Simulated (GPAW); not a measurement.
# Calculated records

**ZrGe2P4 monolayer in an electric field**

The cell holds 7 atoms: 4 P, 2 Ge and 1 Zr. Its edges and angles: a = 3.736 Å, b = 3.736 Å, c = 27.749 Å, α = 90.0°, β = 90.0°, γ = 120.0°. Vacuum lies along c.

```xyz
7
Lattice="3.7364 0.0000 0.0000 -1.8682 3.2358 0.0000 0.0000 0.0000 27.7493" Properties=species:S:1:pos:R:3
P     0.0000    0.0000    9.0000
Ge    0.0000    2.1572   10.0393
P     0.0000    2.1572   12.3863
Zr    0.0000    0.0000   13.8746
P     0.0000    2.1572   15.3630
Ge    0.0000    2.1572   17.7099
P     0.0000    0.0000   18.7493
```

| Quantity | Value |
| --- | --- |
| method | GPAW, PAW setups; slab in vacuum (and 2 further levels or steps) |
| program | GPAW 26.7.0 |
| settings of one run | mode pw, cutoff 400 eV, PBE, k mesh (9, 9), fermi-dirac smearing, smearing width 0.05 eV, nbands 200, dipole on, probe 6.8 Å, vac 9 Å |
| cost | 10 runs, 21 min in all on 1 thread of AMD EPYC 9R45 (Zen 5), shared host (the runs of this entry) |
| notes | The layer’s cell and atoms come from the relaxation; spin-orbit coupling and temperature are left out. |
| work function, upper and lower face | 5.592 and 5.577 eV |
| dipole along the normal | 7.9e-4 e Å, near the numerical noise |
| induced dipole per field | 0.784 e Å per V/Å |
| out-of-plane polarisability per area, α/(ε0 A) | 11.7 Å |

The field induces 0.784 e Å per V/Å, a polarisable thickness α/(ε0 A) of 11.7 Å beside 9.75 Å between the outermost nuclei. A perfect conductor would give the distance between its two image planes; a dielectric of thickness t gives t(1 - 1/ε). The induced dipole is linear in the field over this range.

[Logs are printed without paths, hosts, clocks, repeated set-up lines and the standing remarks that a program may print on its own settings, such as how far it seeks lower states.]

[Hosts, paths, dates, database ids (printed as entryN), source tags and the programs' standing remarks are cut or masked in the printed files.]
